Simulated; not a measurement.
**Random alloy of the monolayer 2H MoS2-MoSe2 line, x = 0.24 (75 atoms): from LDA to hybrid functionals**

Aim: see how levels and forces of random alloy of the monolayer 2H MoS2-MoSe2 line, x = 0.24 (75 atoms) change from semilocal to hybrid functionals, and at what cost.

Method: Kohn-Sham DFT, PBE, PAW (set soft_2), plane waves.

Most raw output is cut from this account.

### 1. Set-up

The cell holds 75 atoms: 25 Mo, 38 S and 12 Se. Its edges and angles: a = 16.075 Å, b = 16.075 Å, c = 18.500 Å, α = 90.0°, β = 90.0°, γ = 120.0°. It derives from MoS2 (monolayer 2H MoS2-MoSe2) and MoSe2, repeated 5×5×1. Monolayer 2H MoS2-MoSe2: 75 atoms, 12 of 50 S sites given to Se at random, cell and internal coordinates interpolated linearly between the end members (Vegard's rule); not relaxed, displaced by a Gaussian of 0.02 Å. Lattice constants are starting values near those of PBE. Vacuum lies along c.

Limits known from the start: The host structure and its lattice constant were typed by rule, without a check against the phase diagram. Only the Γ point is sampled, in a cell whose shortest periodic width is 14 Å.

### 2. Plane-wave single point

The first run fixes the reference, at a cutoff of 420 eV.

Contents of input.yaml:

```yaml
crystal:
  lattice:
    - [16.075, 0.0, 0.0]
    - [-8.0375, 13.92136, 0.0]
    - [0.0, 0.0, 18.5]
  atoms:
    - { symbol: Mo, position: [0.00158, 0.99912, 0.49943] }
    - { symbol: S, position: [0.13262, 0.06791, 0.58353] }
    - { symbol: S, position: [0.13496, 0.06557, 0.41433] }
    - { symbol: Mo, position: [0.00074, 0.2021, 0.49777] }
    - { symbol: S, position: [0.13266, 0.26611, 0.58724] }
    - { symbol: S, position: [0.13184, 0.26642, 0.41304] }
    - { symbol: Mo, position: [0.00047, 0.40084, 0.49881] }
    - { symbol: Se, position: [0.13541, 0.46796, 0.58656] }
[... 63 atom lines left out ...]
    - { symbol: S, position: [0.93172, 0.66489, 0.41493] }
    - { symbol: Mo, position: [0.80046, 0.79938, 0.50152] }
    - { symbol: Se, position: [0.93466, 0.86899, 0.58656] }
    - { symbol: S, position: [0.93535, 0.86682, 0.41267] }
kpoints:
  mp_grid: { grid: [1, 1, 1] }
hamiltonian:
  xc: pbe
scf:
  occupations: { method: fermi_dirac, width: 0.025 }
output:
  forces: true
  populations: true
  dos:
    method: { smearing: { sigma: 0.08 } }
    de: 0.1
    projected: { site_lists: { Mo: [Mo], S: [S], Se: [Se] } }
  eigenvalues: true
  write_density: true
  write_potential: true
  volumetric_format: npy
```

Command:

```console
> dft run input.yaml --threads 4 --pin off --max-ram 15872MiB --backend cpu --events-out ev --progress --plain --runs-dir out
```

Elapsed: 47 s, on 4 threads of Intel Xeon Platinum 8488C (Sapphire Rapids), shared host; peak memory 5.2 GiB; 3 min of CPU time.

Numbers from this run:

```yaml
free_energy: -223867.7483 eV
free_energy_per_atom: -2984.9033 eV/atom
scf_cycles: 13
r_m_s_force_component: 0.804 eV/Å
longest_force: 2.916 eV/Å
fermi_energy: 0.5867 eV
spacing_of_highest_filled_and_lowest_empty_level: 1.914 eV
potential_in_mid_vacuum_over_the_fermi_level: 4.913 eV
potential_4p5_a_over_the_upper_face: 4.899 eV
potential_4p5_a_under_the_lower_face: 4.926 eV
spilling_of_the_projection: 0.006242
```

The r.m.s. force component of 0.80 eV/Å sets the scale for the differences below.

### 3. Functional HSE06

HSE06 mixes in a quarter of exact exchange at short range, which counters self-interaction, at a higher cost.

This step: Kohn-Sham DFT, HSE06, PAW (set soft_2), plane waves.

input.yaml: that of step 2 with these lines changed.

```diff
@@ -10,3 +10,3 @@
 hamiltonian:
-  xc: pbe
+  xc: hse06
 scf:
@@ -21,4 +21 @@
   eigenvalues: true
-  write_density: true
-  write_potential: true
-  volumetric_format: npy
```

Wall time 15 min (4 threads); peak memory 12 GiB; 58 min of CPU time.

Forces differ from the reference by 255 meV/Å r.m.s., 32 % of their size; the gap by +0.62 eV. It took 15 min and 35 cycles; the reference's time can't be set against it, since the two runs asked for unlike analyses.

Read from the output:

```
free energy                                      : -223953.9804 eV
free energy per atom                             : -2986.0531 eV/atom
SCF cycles                                       : 35
r.m.s. force component                           : 0.852 eV/Å
longest force                                    : 2.896 eV/Å
Fermi energy                                     : 0.4259 eV
gap (highest filled to lowest empty level) : 2.533 eV
spilling of the projection                       : 0.006836
```

Length of the force by element:

```
element  coordination  atoms  mean length of the force (eV/Å)  spread  least  most
     Mo           all     25                             1.45   0.739  0.242  2.90
      S           all     38                             1.25   0.301  0.263  1.91
     Se           all     12                             1.64   0.494  0.801  2.43
```

Löwdin charges by element (they lack the spilled electrons, 0.070 e an atom on average):

```
element  coordination  atoms  mean charge (e)  spread   least     most
     Mo           all     25            0.368  0.0451   0.263    0.433
      S           all     38           -0.118  0.0118  -0.146  -0.0913
     Se           all     12           0.0448  0.0098  0.0268   0.0645
```

Charge against the make-up of the first shell:

```
S neighbours of Mo  atoms  mean charge (e)
                 2      2             0.27
                 3      2            0.307
                 4      7            0.347
                 5      8            0.384
                 6      6            0.423
```

States in the cell by windows of 1 eV, zero at the Fermi level; the larger projections on atomic orbitals stand beside the total:

```
from (eV)  to (eV)  total  Mo d   S p  Se p
      -14       -8    0.0   0.0   0.0   0.0
       -8       -7   21.9   5.4   9.6   4.5
       -7       -6   52.1  15.8  25.7   7.3
       -6       -5   60.0  17.9  27.6   7.5
       -5       -4   62.5  19.0  32.2   8.9
       -4       -3   63.6  20.8  31.7   8.6
       -3       -2   59.2  18.2  28.9   9.5
       -2       -1   30.8  21.5   5.8   2.3
       -1        1    0.0   0.0   0.0   0.0
        1        2   77.1  50.0  18.9   4.2
```

The curve was stored every 0.10 eV, coarse against its broadening of 0.08 eV, so these counts are rough.

Between -26 and -14 eV lie 100 more states.

The stored curve holds about 450 of the 770 electrons; the rest, give or take the few that broadening carries across the Fermi level, lie in deeper levels below its range.

The levels nearest the highest filled one (over half full), pooled over k-points and spins:

```
level less the highest filled one (eV)  occupation
                                -0.153           2
                                -0.145           2
                                -0.108           2
                                -0.101           2
                               -0.0913           2
                                     0           2
                                  2.53           0
                                  2.54           0
                                  2.54           0
                                  2.56           0
                                  2.57           0
                                  2.58           0
```

### 4. Functional LDA

LDA has no gradient correction and tends to overbind.

This step: Kohn-Sham DFT, LDA, PAW (set soft_2), plane waves.

input.yaml: that of step 3 with these lines changed.

```diff
@@ -10,3 +10,3 @@
 hamiltonian:
-  xc: hse06
+  xc: lda
 scf:
```

The job ended after 42 s (4 threads; peak memory 4.9 GiB).

Forces differ from the reference by 296 meV/Å r.m.s., 37 % of their size; the gap by -0.018 eV.

### 5. Functional PBEsol

PBEsol restores the gradient expansion of exchange for slowly varying densities and usually gives shorter bonds in solids than PBE.

This step: Kohn-Sham DFT, PBEsol, PAW (set soft_2), plane waves.

input.yaml: that of step 4 with these lines changed.

```diff
@@ -10,3 +10,3 @@
 hamiltonian:
-  xc: lda
+  xc: pbesol
 scf:
```

It took 45 s on 4 threads; peak memory 5.2 GiB; 2.9 min of CPU time.

Forces differ from the reference by 178 meV/Å r.m.s., 22 % of their size.

### 6. A run with a doubtful setting

A doubtful change is made on purpose, to see how the program answers.

This step: Kohn-Sham DFT, PBE, PAW (set soft_2), plane waves.

Contents of input.yaml:

```yaml
crystal:
  lattice:
    - [16.075, 0.0, 0.0]
    - [-8.0375, 13.92136, 0.0]
    - [0.0, 0.0, 18.5]
  atoms:
    - { symbol: Mo, position: [0.00158, 0.99912, 0.49943], spin: 2.0 }
    - { symbol: S, position: [0.13262, 0.06791, 0.58353] }
    - { symbol: S, position: [0.13496, 0.06557, 0.41433] }
    - { symbol: Mo, position: [0.00074, 0.2021, 0.49777] }
    [... 65 atom lines left out ...]
    - { symbol: Mo, position: [0.79809, 0.59839, 0.50211] }
    - { symbol: S, position: [0.93196, 0.66474, 0.58722] }
    - { symbol: S, position: [0.93172, 0.66489, 0.41493] }
    - { symbol: Mo, position: [0.80046, 0.79938, 0.50152] }
    - { symbol: Se, position: [0.93466, 0.86899, 0.58656] }
    - { symbol: S, position: [0.93535, 0.86682, 0.41267] }
kpoints:
  mp_grid: { grid: [1, 1, 1] }
hamiltonian:
  xc: pbe
scf:
  occupations: { method: fermi_dirac, width: 0.025 }
  max_iter: 80
output:
  forces: true
```

It took 0.02 s on 4 threads; peak memory 0.044 GiB.

The run ended with an error.

The program's message: “Error: inconsistent input (magnetization.spin_polarized): false but per-atom `spin:`, `per_species`, `initial_magnetization`, `magnetic_field`, or `spin_locking` is set”

The fault in the input: a moment without spin polarisation (crystal.atoms[0].spin = 2.0 and starting moments = "other"). The fix is to switch spin polarisation on, or take the moment out.

### 7. Cost against change

Each row is set against the plane-wave reference (Kohn-Sham DFT, PBE, PAW (set soft_2), plane waves; r.m.s. force component 0.804 eV/Å). Times are for 4 threads of Intel Xeon Platinum 8488C (Sapphire Rapids), shared host. The reference's time includes grids, which some other runs skip.

```
              run  Δ force, r.m.s. (meV/Å)  share of r.m.s. force (%)  Δ gap (eV)  cycles    time  host memory (GiB)
        reference                        -                          -           -      13    47 s                5.2
 functional HSE06                      255                       31.8       0.619      35  15 min                 12
   functional LDA                      296                       36.8     -0.0179      13    42 s                4.9
functional PBEsol                      178                       22.1     -0.0049      14    45 s                5.2
```

### 8. The reference in detail

With the settings judged, the reference run is read for its physics.

Length of the force by element:

```
element  coordination  atoms  mean length of the force (eV/Å)  spread  least  most
     Mo           all     25                             1.42   0.729  0.259  2.84
      S           all     38                            0.745   0.246  0.310  1.34
     Se           all     12                             2.16   0.474   1.36  2.92
```

Löwdin charges by element (they lack the spilled electrons, 0.064 e an atom on average):

```
element  coordination  atoms  mean charge (e)  spread   least     most
     Mo           all     25            0.315  0.0415   0.219    0.375
      S           all     38          -0.0982  0.0112  -0.125  -0.0725
     Se           all     12           0.0548  0.0096  0.0374   0.0742
```

Charge against the make-up of the first shell:

```
S neighbours of Mo  atoms  mean charge (e)
                 2      2            0.225
                 3      2             0.26
                 4      7            0.296
                 5      8             0.33
                 6      6            0.366
```

States in the cell by windows of 0.5 eV, zero at the Fermi level; the larger projections on atomic orbitals stand beside the total:

```
from (eV)  to (eV)  total  Mo d   S p  Se p
      -10       -7    0.0   0.0   0.0   0.0
       -7     -6.5    0.7   0.2   0.2   0.2
     -6.5       -6   27.2   6.9  11.8   5.7
       -6     -5.5   34.5  12.1  16.2   4.2
     -5.5       -5   16.8   4.1   9.3   2.6
       -5     -4.5   41.8  11.6  19.7   5.5
     -4.5       -4   32.1  11.0  14.5   3.9
       -4     -3.5   39.7  11.5  21.0   5.7
     -3.5       -3   20.8   8.9   9.0   2.2
       -3     -2.5   46.4  14.5  23.6   6.6
     -2.5       -2   25.3   3.7  16.8   3.9
       -2     -1.5   38.3  17.5  13.3   5.8
     -1.5       -1   24.6  17.1   4.6   1.9
       -1     -0.5    1.8   1.1   0.4   0.2
     -0.5      0.5    0.0   0.0   0.0   0.0
      0.5        1   10.7   6.9   2.7   0.5
        1      1.5   50.7  33.1  12.7   2.5
      1.5        2   49.9  28.9  13.1   4.3
```

The curve was stored every 0.10 eV, coarse against its broadening of 0.08 eV, so these counts are rough.

Between -26 and -10 eV lie 100 more states.

The stored curve holds about 450 of the 770 electrons; the rest, give or take the few that broadening carries across the Fermi level, lie in deeper levels below its range.

The levels nearest the highest filled one (over half full), pooled over k-points and spins:

```
level less the highest filled one (eV)  occupation
                                -0.159           2
                                -0.150           2
                                -0.121           2
                                -0.115           2
                                -0.102           2
                                     0           2
                                  1.91           0
                                  1.93           0
                                  1.94           0
                                  1.96           0
                                  1.97           0
                                  1.98           0
```

Planar average of the electrostatic potential energy along the normal, with the Fermi level as zero, after a running mean with a triangular window 4 Å wide at its base:

```
height (Å)  potential energy (eV)
       0.0                   4.91
       0.6                   4.92
       1.0                   4.92
       1.6                   4.92
       2.1                   4.92
       2.7                   4.92
       3.1                   4.93
       3.7                   4.92
       4.1                   4.92
       4.7                   4.85
       5.2                   4.59
       5.8                   3.53
       6.4                   1.48
       6.8                  -0.63
       7.4                  -4.18
       7.8                  -6.86
       8.4                  -9.67
       8.9                 -11.13
       9.5                 -11.42
       9.9                 -10.25
      10.5                  -7.69
      11.0                  -5.14
      11.5                  -1.52
      12.0                   0.77
      12.6                   3.04
      13.2                   4.36
      13.6                   4.75
      14.2                   4.87
      14.7                   4.89
      15.2                   4.90
      15.7                   4.90
      16.3                   4.90
      16.7                   4.91
      17.3                   4.91
      17.8                   4.91
      18.4                   4.91
```

Valence density in the ca plane at fractional y = 0.065, with atoms of S and Se within 0.2 Å of it. It is the smooth field of the valence electrons, not physical close to the nuclei.

Ten steps, logarithmic in the rise over the least value, from '0' (0 e/Å³) to '9' (27 e/Å³), each cell a mean:
```
00000000000000002464211223321000000000000000
00000000000000013797311232232000000000000000
00000000000000002454211123321000000000000000
00000000000000000111122211100000000000000000
00000000000000000111122212110000000000000000
00000000000000012575211237731000000000000000
00000000000000013797311249952000000000000000
00000000000000001343211223321000000000000000
00000000000000000011123211100000000000000000
00000000000000001122222222210000000000000000
00000000000000012323211247841000000000000000
00000000000000012323211248842000000000000000
00000000000000001222222223210000000000000000
00000000000000000011123211100000000000000000
00000000000000001232222122210000000000000000
00000000000000013796311232231000000000000000
00000000000000012686211233331000000000000000
00000000000000001122122222110000000000000000
00000000000000000011123211000000000000000000
00000000000000001232211222220000000000000000
00000000000000012323211232231000000000000000
00000000000000002333211233321000000000000000
00000000000000000111122211100000000000000000
00000000000000000111122211100000000000000000
```
Columns run along c (18.5 Å), rows up along a (16.1 Å). Atoms in or near the plane, at fractional coordinates: S at (0.58, 0.13), S at (0.41, 0.13), S at (0.59, 0.33), Se at (0.41, 0.33), Se at (0.59, 0.53), S at (0.41, 0.53), Se at (0.59, 0.73), Se at (0.41, 0.73), S at (0.59, 0.93), Se at (0.41, 0.93).

(Continued in part 2 of 2.)

[Logs are printed without paths, hosts, clocks, repeated set-up lines and the standing remarks that a program may print on its own settings, such as how far it seeks lower states.]

[Hosts, paths, dates, database ids (printed as entryN), source tags and the programs' standing remarks are cut or masked in the printed files.]
